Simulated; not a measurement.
## Cu(111) / 1 layer Ru(0001) / Cu(111): resistance against film thickness

Wanted: interface resistance and thickness dependence for Cu(111) / 1 layer Ru(0001) / Cu(111).

Calculated with an electronic-structure code; plane-wave DFT, PBE, PAW files; ballistic transport by layer matching (Landauer), zero bias; PAW set soft_1, in the first sound run; inputs show where later runs differ.

### Step 1. Set-up

The cell holds 9 atoms: 8 Cu and 1 Ru. Cell: a = 2.556 Å, b = 2.556 Å, c = 19.096 Å, α = 90.0°, β = 90.0°, γ = 120.0°. It derives from Cu and Ru. Regions: lead, 8 atoms (8 Cu); films, 1 atom (1 Ru). The structure is stacked along c, and the current runs across the ab planes.

As a file:

```cif
data_structure
_symmetry_space_group_name_H-M 'P 1'
_symmetry_Int_Tables_number 1
_cell_length_a 2.5562
_cell_length_b 2.5562
_cell_length_c 19.0957
_cell_angle_alpha 90.000
_cell_angle_beta 90.000
_cell_angle_gamma 120.000
_cell_volume 108.05
loop_
_atom_site_label
_atom_site_type_symbol
_atom_site_fract_x
_atom_site_fract_y
_atom_site_fract_z
_atom_site_occupancy
Cu1 Cu 0.00000 0.00000 0.05465 1
Cu2 Cu 0.33333 0.66667 0.16394 1
Cu3 Cu 0.66667 0.33333 0.27324 1
Cu4 Cu 0.00000 0.00000 0.38254 1
Ru5 Ru 0.33333 0.66667 0.50000 1
Cu6 Cu 0.66667 0.33333 0.61746 1
Cu7 Cu 0.00000 0.00000 0.72676 1
Cu8 Cu 0.33333 0.66667 0.83606 1
Cu9 Cu 0.66667 0.33333 0.94535 1
```

### Step 2. With 1 layer

The film is laid into the lead at the lead's in-plane lattice, and the cell closes on the lead's own image. The mesh across the current, 32×32, is finer than the density's, because channels open and close sharply across the zone. Energies from -1 to 1 eV in steps of 0.036 eV cover the slope of the Fermi function at 300 K, so the program can form a conductance.

The input, input.yaml:

```yaml
crystal:
  lattice:
    - [2.5561627297, 0.0, 0.0]
    - [-1.2780813649, 2.2137018601, 0.0]
    - [0.0, 0.0, 19.0957334687]
  atoms:
    - { symbol: Cu, position: [0.0, 0.0, 0.0546482839] }
    - { symbol: Cu, position: [0.3333333333, 0.6666666667, 0.1639448518] }
    - { symbol: Cu, position: [0.6666666667, 0.3333333333, 0.2732414197] }
    - { symbol: Cu, position: [0.0, 0.0, 0.3825379875] }
    - { symbol: Ru, position: [0.3333333333, 0.6666666667, 0.5] }
    - { symbol: Cu, position: [0.6666666667, 0.3333333333, 0.6174620125] }
    - { symbol: Cu, position: [0.0, 0.0, 0.7267585803] }
    - { symbol: Cu, position: [0.3333333333, 0.6666666667, 0.8360551482] }
    - { symbol: Cu, position: [0.6666666667, 0.3333333333, 0.9453517161] }
kpoints:
  mp_grid: { grid: [17, 17, 2] }
hamiltonian:
  xc: pbe
  pseudopotentials: { kind: paw, paw: { folder: soft_1 } }
scf:
  occupations: { method: fermi_dirac, width: 0.1 }
output:
  transmission: { leads: [[0, 1]], kmesh: [32, 32], e_range: [-1.0, 1.0], de: 0.036 }
  write_potential: true
  write_density: true
  volumetric_format: npy
  elf: true
```

Run with:

```console
> dft run input.yaml --threads 4 --pin off --max-ram 15360MiB --backend cpu --events-out ev --progress --plain --runs-dir out
```

Numbers of over 12 decimals in the logs are rounded to 6 here.

Output:

```text
Engine: dft, aarch64-unknown-linux-gnu
Pseudopotentials: kind: paw
Pseudopotential: Cu, paw, valence charge 19, recommended cutoff 420 eV (normal), soft_1/Cu.paw
Pseudopotential: Ru, paw, valence charge 16, recommended cutoff 420 eV (normal), soft_1/Ru.paw
Functional definition: PBE
  parameter kappa = 0.804
  parameter beta = 0.066725
  exchange = pbe_x(kappa = kappa, mu = beta*pi^2/3)
  correlation = pbe_c(beta = beta)
Crystal: 9 atoms, lattice volume = 108.055 Å³
Basis set: ecut = 420 eV, 2169 PW (Γ)
Bands: 101, of which v1, the nominal top of the filled ones, is band 84 counted from 1 (83 counted from 0)
Symmetry: 12 space group operations
Space group: P-3m1 (ITA 164), of the structure as read, at distance tolerance 4.8e-5 Å
k-points: 66 of 578
Non-local potential: Cu, projectors of the file, l = 0: 3, l = 1: 2, l = 2: 3, l = 3: 1
Non-local potential: Ru, projectors of the file, l = 0: 3, l = 1: 2, l = 2: 2, l = 3: 1
PAW form: soft (Blöchl's): semilocal exchange-correlation on the pseudo side does not see the compensation charge
PAW one-centre angular grid: Cu, 590 points (default); XC on 64 Gauss nodes
PAW one-centre angular grid: Ru, 590 points (default); XC on 64 Gauss nodes
Initial density: superposition of atomic densities (chi_scale 0.1, normalization cell, long waves of neutral atoms (reshape's long-wave potential 4.42 eV rms, cloud 2.78 Å wide))
Initial wavefunctions: pseudopotential atomic-orbital guess
Functional: x = pbe(κ = 0.804, μ = 0.219515), c = pbe(β = 0.066725)
SCF iter   1: F=—  HF=-58887.394384 eV  |F-HF|=—  |Δ(HF+E_count)|=         —  Δρ=2.26e-1  dr2=5.85e1  ethr=3.10e-3  ⟨swp⟩=4.5  Hψ=20078  notcnv=0  defer=129
preconditioner: auto → Kerker (q_TF=auto, 2.937 Å⁻¹)  [metal: Δε(μ)=0.004 eV  Ē_g=9.167 eV  σ=0.100 eV  W_gap=0.01  n_scr=46 (ndim 8)  ℏωp=35.0 eV  f_vac=0.000  D(μ)=4.55/eV (n_scr^D=16)]
SCF iter   2: F=—  HF=-58881.131773 eV  |F-HF|=—  |Δ(HF+E_count)|=    6.26e0  Δρ=7.00e-2  dr2=1.47e1  ethr=3.10e-3  ⟨swp⟩=2.5  Hψ=13239  notcnv=0  defer=426
SCF iter   3: F=—  HF=-58879.869707 eV  |F-HF|=—  |Δ(HF+E_count)|=    1.26e0  Δρ=4.68e-2  dr2=2.29e0  ethr=3.10e-3  ⟨swp⟩=2.0  Hψ=8695  notcnv=0  defer=434
SCF iter   4: F=—  HF=-58879.546403 eV  |F-HF|=—  |Δ(HF+E_count)|=   3.23e-1  Δρ=1.14e-2  dr2=6.50e-1  ethr=1.36e-3  ⟨swp⟩=2.0  Hψ=9178  notcnv=0  defer=443
SCF iter   5: F=—  HF=-58879.601810 eV  |F-HF|=—  |Δ(HF+E_count)|=   5.54e-2  Δρ=6.45e-3  dr2=9.44e-2  ethr=3.87e-4  ⟨swp⟩=2.2  Hψ=8614  notcnv=0  defer=453
SCF iter   6: F=—  HF=-58879.601138 eV  |F-HF|=—  |Δ(HF+E_count)|=   6.72e-4  Δρ=7.37e-3  dr2=1.27e-1  ethr=5.62e-5  ⟨swp⟩=2.0  Hψ=11251  notcnv=0  defer=453
SCF iter   7: F=—  HF=-58879.591936 eV  |F-HF|=—  |Δ(HF+E_count)|=   9.20e-3  Δρ=2.12e-3  dr2=3.13e-2  ethr=5.62e-5  ⟨swp⟩=1.0  Hψ=6316  notcnv=0  defer=453
SCF iter   8: F=—  HF=-58879.591626 eV  |F-HF|=—  |Δ(HF+E_count)|=   3.10e-4  Δρ=1.20e-3  dr2=5.17e-3  ethr=1.86e-5  ⟨swp⟩=1.0  Hψ=6600  notcnv=0  defer=451
SCF iter   9: F=—  HF=-58879.591425 eV  |F-HF|=—  |Δ(HF+E_count)|=   2.01e-4  Δρ=6.12e-4  dr2=3.18e-3  ethr=3.08e-6  ⟨swp⟩=1.2  Hψ=6256  notcnv=0  defer=451
SCF iter  10: F=—  HF=-58879.591365 eV  |F-HF|=—  |Δ(HF+E_count)|=   5.92e-5  Δρ=8.33e-5  dr2=2.51e-5  ethr=1.90e-6  ⟨swp⟩=1.0  Hψ=6198  notcnv=0  defer=451
SCF iter  11: F=—  HF=-58879.591363 eV  |F-HF|=—  |Δ(HF+E_count)|=   2.77e-6  Δρ=7.43e-5  dr2=7.28e-6  ethr=1.49e-8  ⟨swp⟩=2.0  Hψ=8775  notcnv=0  defer=453
SCF iter  12: F=—  HF=-58879.591362 eV  |F-HF|=—  |Δ(HF+E_count)|=   7.64e-7  Δρ=1.93e-5  dr2=9.88e-7  ethr=4.33e-9  ⟨swp⟩=2.0  Hψ=8628  notcnv=0  defer=453
SCF iter  13: F=-58879.591362 eV  HF=-58879.591362 eV  |F-HF|=5.39e-8  |Δ(HF+E_count)|=   4.38e-8  Δρ=5.74e-6  dr2=5.54e-8  ethr=5.95e-11  ⟨swp⟩=7.9  Hψ=26091  notcnv=0
SCF 1 converged in 13 iterations: F = -58879.591362 eV  dr2 = 5.54e-8
  greatest PAW one-centre occupation: 1.000 electrons in one spin orbital (limit 2), on the Ru atom at site 4 (counted from 0), in its partial waves of l = 0
transmission: 331 of 3264 steps passed
transmission: 659 of 3264 steps passed
[...]
transmission: 3264 of 3264 steps passed
SCF converged after 13 iterations
Free energy (F): -58879.591362 eV
Harris-Foulkes:  -58879.591362 eV  (|F-HF|=5.39e-8)
Internal energy: -58879.448327 eV  (E = F + TS)
E sigma→0 (E₀):  -58879.519845 eV
Entropy (-TS):   -0.143034 eV (-15.893 meV/atom)
Fermi energy:    17.220125 eV
--- Per-component energies (eV) ---
  E_band       = -2959.402206
  E_kinetic    = 2555.066228
  E_local      = -38699.590026  (includes V_loc(G=0)·N_el)
  E_nonlocal   = 7529.913851
  E_hartree    = 16397.585666
  E_xc         = -722.468075
  E_vxc        = -928.395775  (∫ρ·V_xc dr)
  E_paw        = -18018.666428  (= ΣΔE_a)
  E_vpaw       = -6211.598245  (= ΣTr[D̂ρ^β])
  E_aug_tail   = 0.008597  (compensation charges beyond the density's cutoff)
  E_ewald      = -27921.298140
  E_smearing   = -0.143034  (= −TS)
  E_closure    = 0.000000  (closes the sum)
  Σ components = -58879.591362   (vs F -58879.591362, Δ=0.00e0)
--- Band table (eV; the first three rows and the last of 66) ---
  k-point 0: bands = [... 80 lower, 15.3379, 15.3379, 15.5317, 15.5317, 15.5599, 15.5599, 15.7158, 15.8083, ... 13 higher]
  k-point 1: bands = [... 80 lower, 15.2150, 15.4396, 15.4396, 15.4812, 15.4812, 15.5758, 15.5758, 16.2508, ... 13 higher]
  k-point 2: bands = [... 80 lower, 15.2805, 15.3636, 15.4140, 15.5079, 15.5342, 15.5788, 16.1119, 16.3440, ... 13 higher]
  k-point 65: bands = [... 80 lower, 17.1768, 19.9403, 19.9447, 20.0592, 20.3599, 20.5286, 21.0984, 21.2275, ... 13 higher]
--- Transmission ---
  basis      : 55 plane waves across, 32 finite elements along
  points     : 102, standing for a mesh of 32 x 32
  filling    : by the input's occupations and mesh, since the crystals that have channels conduct as metals do. If one of these is a semiconductor, that mesh has misplaced its level
  energies   : 56 from -1.000000 to 0.980000 eV about the Fermi level, 0.036000 eV apart; the leads are filled to 0.000000 eV, and channels, transmission and decay are at 0.008000 eV
  crystal 0  : Cu1, at the sites [0, 1], period 2.0871 Å, over 16.70 Å; its Hamiltonian steps by up to 7.5 meV
    offset         : up to 0.0000 Å between an atom of the period and one for which it stands
    filled         : 19.9 meV over the level at which it is neutral
    channels       : 7.880859e-1 a spin
    conductance    : 1.0813e15 S/m² at 300 K; may be off by some 0.0 % by where its bands' edges are placed, 2.9 % from the k-mesh, 0.1 % from the distance to neutral
    slowest decay  : 0.0488 /Å at (0.0938, 0.0000)
  junction   : crystal 0 to crystal 0, 0.70 to 17.71 Å
    transmission   : 5.856290e-1 a spin
    conductance    : 7.9401e14 S/m² at 300 K (8.1792e14 on every other point, 7.9426e14 on every other energy)
    error estimate : 0.0 % from the energy spacing and 0.0 % from band edges of the leads and from resonances (wavevectors taken as independent; lower de), 3.3 % from the k-mesh, 1.7 % from the steps of its leads' Hamiltonians or their offsets (lay more layers), 1.0 % from the distance to neutral
    resistance     : 3.3459e-4 Ω µm² beyond half of each lead's own
```

Run time: 75 s. Hardware: 4 threads of Arm Neoverse V1, shared host; peak memory 0.87 GiB.

This step gave:

```yaml
free_energy: -58879.5914 eV
energy_at_zero_smearing: -58879.5198 eV
fermi_energy: 17.22 eV
cell_area: 5.659 Å²
step_of_the_lead_s_potential: 7.5 meV
ballistic_conductance_of_the_lead: 1.08e15 S/m²
estimated_errors_of_the_lead_s_conductance: 0, 2.9, 0.1 % (band edges, k-mesh, distance from neutral)
lead_conductance_per_cell: 0.7897 G₀
conductance_of_the_junction: 7.94e14 S/m²
junction_conductance_per_cell: 0.5799 G₀
estimated_errors_of_the_junction_s_conductance: 0, 0, 3.3, 1.7, 1 % (energy step, band edges, k-mesh, leads' steps, distance from neutral)
area_resistance_that_the_stack_adds_contact_term_taken_off_spin_by_spin: 0.3346 fΩ m²
```

Per spin. Transmission, zone mean against energy, zero at the Fermi level:

energy (eV), transmission, zone mean and a bar from the least value:
```
   -1.000      0.454 
   -0.928      0.478 ####
   -0.856      0.483 ####
   -0.784      0.487 #####
   -0.712      0.491 #####
   -0.676      0.492 ######
   -0.604      0.505 #######
   -0.532      0.517 #########
   -0.460      0.528 ###########
   -0.388      0.528 ###########
   -0.316      0.519 #########
   -0.244      0.539 ############
   -0.172      0.528 ###########
   -0.100      0.547 #############
   -0.028      0.566 ################
    0.008      0.586 ###################
    0.080      0.597 #####################
    0.152      0.593 ####################
    0.224      0.615 #######################
    0.296      0.623 ########################
    0.368      0.631 #########################
    0.440      0.638 ###########################
    0.512      0.642 ###########################
    0.548      0.662 ##############################
    0.584      0.647 ############################
    0.656      0.621 ########################
    0.692      0.622 ########################
    0.764      0.643 ###########################
    0.836      0.641 ###########################
    0.908      0.637 ##########################
    0.980      0.631 #########################
```

Per spin. Table of open channels, zone mean, lead by energy, zero at the Fermi level:

| energy (eV) | open channels, zone mean, lead |
| --- | --- |
| -1.000 | 0.647 |
| -0.928 | 0.671 |
| -0.856 | 0.677 |
| -0.784 | 0.688 |
| -0.712 | 0.724 |
| -0.676 | 0.724 |
| -0.604 | 0.741 |
| -0.532 | 0.735 |
| -0.460 | 0.741 |
| -0.388 | 0.753 |
| -0.316 | 0.782 |
| -0.244 | 0.794 |
| -0.172 | 0.782 |
| -0.100 | 0.782 |
| -0.028 | 0.788 |
| 0.008 | 0.788 |
| 0.080 | 0.800 |
| 0.152 | 0.835 |
| 0.224 | 0.835 |
| 0.296 | 0.823 |
| 0.368 | 0.823 |
| 0.440 | 0.817 |
| 0.512 | 0.817 |
| 0.584 | 0.829 |
| 0.656 | 0.817 |
| 0.692 | 0.829 |
| 0.764 | 0.847 |
| 0.836 | 0.847 |
| 0.908 | 0.847 |
| 0.980 | 0.841 |

Transmission over k1 and k2. At 0.0080 eV from the Fermi level.

Ten even steps from '0' (0.000) to '9' (0.999), each cell a mean:
```
89899799999989979887600000000658
98899899999999999898500000000008
69999999888888999999710000000000
58999999754336899999863000000000
69999899875445789998998610000000
69999578876544567886699973000000
59999535665322235665359998500000
58999424543210001245424799953404
99899665542100000012455679989958
88999998753100000000246789999988
99999999864200000000035789999999
88889999876410000000013578999988
97899899776531000000002466779989
67075699954344321000013454349997
50000179997335653221234565259999
60000005899956777654446777649999
60000000379998998875456789989999
50000000015899999986324689999998
50000000000279999997677689999998
97000000000089989999999999999989
87230000000037889898899999979898
98895244444279889899756777658988
```
Columns: k1 (b1) from -0.5 to 0.469; rows upwards: k2 (b2) from -0.5 to 0.469.

Open channels over k1 and k2. At 0.0080 eV from the Fermi level.

Ten even steps from '0' (0.00) to '9' (1.00), each cell a mean:
```
99999999999999999999600000000669
99999999999999999999600000000009
99999999999999999999920000000000
99999999999999999999995000000000
99999999999999999999999810000000
99999999999999999999999994000000
99999999999999999999999999810000
99999999999999999999999999994404
99999999999992222999999999999979
99999999999990000069999999999999
99999999999990000003999999999999
99999999999999300000999999999999
99999999999999960000999999999999
97077999999999999999999999999999
90000499999999999999999999999999
90000018999999999999999999999999
90000000499999999999999999999999
90000000018999999999999999999999
90000000000599999999999999999999
97000000000099999999999999999999
99330000000039999999999999999999
99996666666699999999999999999999
```
Columns: k1 (b1) from -0.5 to 0.469; rows upwards: k2 (b2) from -0.5 to 0.469.

Electrostatic potential energy in the ca plane at fractional y = 0.667, with atoms of Cu and Ru within 0.2 Å of it. With pseudopotentials it is smooth inside the atoms' cores, unlike the true potential.

Ten even steps from '0' (-57 eV) to '9' (19 eV), each cell a mean:
```
86689999999976799976799998999986789976799999
86689999999976799976799998899986789976799999
98899987789987899988899865689987899988899977
99999852369999999999999620169999999999999732
99999730048999999999999400038999999999999510
99999720048999999999998400038999999999999510
99999852369999999999999620169999999999999732
98899986789988899988899864689998899988899976
```
Columns run along c (16.0 Å, from fractional 0.02 to 0.86 of the cell; values clipped at the 3rd and 97th percentile), rows up along a (2.6 Å). Atoms in or near the plane, at fractional coordinates: Cu at (0.16, 0.33), Ru at (0.50, 0.33), Cu at (0.84, 0.33).

ELF in the ca plane at fractional y = 0.667, with atoms of Cu and Ru within 0.2 Å of it. It is the smooth field of the valence electrons, not physical close to the nuclei.

Ten even steps from '0' (0.15) to '9' (0.63), each cell a mean:
```
00000110011000001000002222222000001000001110
00000110111000001000002222222000001000001110
00001000001000001000011145411100001000001000
10011001000110011100121489851210011100110001
11221018500221111111222798972221111111220049
11221018600222111111222797972222111111220049
10011001000110011100121489851210011100110001
00001000001100001000011146521100001000001000
```
Columns run along c (16.0 Å, from fractional 0.02 to 0.86 of the cell), rows up along a (2.6 Å). Atoms in or near the plane, at fractional coordinates: Cu at (0.16, 0.33), Ru at (0.50, 0.33), Cu at (0.84, 0.33).

Valence density in the ca plane at fractional y = 0.667, with atoms of Cu and Ru within 0.2 Å of it. It is the smooth field of the valence electrons, not physical close to the nuclei.

Ten steps, logarithmic in the rise over the least value, from '0' (0 e/Å³) to '9' (47 e/Å³), each cell a mean:
```
12210000000012200022100011100012200012200000
12210000000012200022100011100012210012100000
01100012100011100011100123210011100011100012
00000146620000000000000245520000000000000256
00000169841000000000001366641000000000000489
00000169941000000000001366641000000000000489
00000146630000000000000245530000000000000256
01100012210001100011100123310001100011100022
```
Columns run along c (16.0 Å, from fractional 0.02 to 0.86 of the cell), rows up along a (2.6 Å). Atoms in or near the plane, at fractional coordinates: Cu at (0.16, 0.33), Ru at (0.50, 0.33), Cu at (0.84, 0.33).

The lead's potential steps by 7.5 meV from period to period, small in itself. The program estimates the junction's conductance to 3.3 % from the k-mesh, 1 % from the leads' distance from neutral and 1.7 % from their steps.

By hand: 1/G − 1/G_lead = 1/0.7940 − 1/1.081 = 0.335 fΩ m² with G in 10¹⁵ S/m².

### Step 3. With 3 layers, film layers 3

The stack now holds 3 film layers; the k-mesh follows the cell, and the energies span -0.27 to 0.27 eV.

System of this step: Cu(111) / 3 layers Ru(0001) / Cu(111). The cell holds 11 atoms: 8 Cu and 3 Ru. Cell: a = 2.556 Å, b = 2.556 Å, c = 23.894 Å, α = 90.0°, β = 90.0°, γ = 120.0°. It derives from Cu and Ru. Regions: lead, 8 atoms (8 Cu); films, 3 atoms (3 Ru). The structure is stacked along c, and the current runs across the ab planes.

The input, input.yaml:

```yaml
crystal:
  lattice:
    - [2.5561627297, 0.0, 0.0]
    - [-1.2780813649, 2.2137018601, 0.0]
    - [0.0, 0.0, 23.8936303404]
  atoms:
    - { symbol: Cu, position: [0.0, 0.0, 0.0436747807] }
    - { symbol: Cu, position: [0.3333333333, 0.6666666667, 0.131024342] }
    - { symbol: Cu, position: [0.6666666667, 0.3333333333, 0.2183739034] }
    - { symbol: Cu, position: [0.0, 0.0, 0.3057234647] }
    - { symbol: Ru, position: [0.3333333333, 0.6666666667, 0.3995988302] }
    - { symbol: Ru, position: [0.6666666667, 0.3333333333, 0.5] }
    - { symbol: Ru, position: [0.3333333333, 0.6666666667, 0.6004011698] }
    - { symbol: Cu, position: [0.6666666667, 0.3333333333, 0.6942765353] }
    - { symbol: Cu, position: [0.0, 0.0, 0.7816260966] }
    - { symbol: Cu, position: [0.3333333333, 0.6666666667, 0.868975658] }
    - { symbol: Cu, position: [0.6666666667, 0.3333333333, 0.9563252193] }
kpoints:
  mp_grid: { grid: [17, 17, 2] }
hamiltonian:
  xc: pbe
  pseudopotentials: { kind: paw, paw: { folder: soft_1 } }
scf:
  occupations: { method: fermi_dirac, width: 0.1 }
output:
  transmission:
    leads: [[0, 1]]
    kmesh: [32, 32]
    e_range: [-0.27, 0.27]
    de: 0.036
  write_potential: true
  write_density: true
  volumetric_format: npy
```

Output:

```text
[...]
Crystal: 11 atoms, lattice volume = 135.204 Å³
Basis set: ecut = 420 eV, 2689 PW (Γ)
Bands: 120, of which v1, the nominal top of the filled ones, is band 100 counted from 1 (99 counted from 0)
Symmetry: 6 space group operations
[...]
k-points: 66 of 578 (time reversal used)
[...]
--- Transmission ---
  basis      : 55 plane waves across, 40 finite elements along
  points     : 102, standing for a mesh of 32 x 32
[...]
filled         : 19.5 meV over the level at which it is neutral
    channels       : 7.880859e-1 a spin
[...]
slowest decay  : 0.0531 /Å at (0.0938, 0.0000)
  junction   : crystal 0 to crystal 0, 0.70 to 22.50 Å
    transmission   : 5.661877e-1 a spin
[...]
resistance     : 3.6938e-4 Ω µm² beyond half of each lead's own
[key lines of the parts left out:]
SCF converged after 15 iterations
Free energy (F): -70636.265335 eV
Fermi energy:    18.457621 eV
```

The job ended after 77 s (4 threads; peak memory 1.1 GiB).

This step gave:

```yaml
free_energy: -70636.2653 eV
energy_at_zero_smearing: -70636.1570 eV
fermi_energy: 18.46 eV
step_of_the_lead_s_potential: 6.3 meV
lead_conductance_per_cell: 0.7896 G₀
conductance_of_the_junction: 7.73e14 S/m²
junction_conductance_per_cell: 0.5642 G₀
estimated_errors_of_the_junction_s_conductance: 0.2, 0, 3.6, 3.1, 0.4 % (energy step, band edges, k-mesh, leads' steps, distance from neutral)
area_resistance_that_the_stack_adds_contact_term_taken_off_spin_by_spin: 0.3694 fΩ m²
```

Per spin. Transmission, zone mean against energy, zero at the Fermi level:

| energy (eV) | transmission, zone mean |
| --- | --- |
| -0.270 | 0.523 |
| -0.234 | 0.518 |
| -0.198 | 0.506 |
| -0.162 | 0.519 |
| -0.126 | 0.513 |
| -0.090 | 0.530 |
| -0.054 | 0.560 |
| -0.018 | 0.572 |
| 0.018 | 0.566 |
| 0.054 | 0.567 |
| 0.090 | 0.548 |
| 0.126 | 0.555 |
| 0.162 | 0.534 |
| 0.198 | 0.543 |
| 0.234 | 0.551 |
| 0.270 | 0.542 |

The conductance of the junction is 7.7e14 S/m², 2.7 % under the 7.9e14 S/m² of the last finished run, within the error estimates, leads' steps apart, of 3.3 and 3.6 %.

[end of part 1 of 2]

[Logs are printed without paths, hosts, clocks, repeated set-up lines and the standing remarks that a program may print on its own settings, such as how far it seeks lower states.]

[Hosts, paths, dates, database ids (printed as entryN), source tags and the programs' standing remarks are cut or masked in the printed files.]
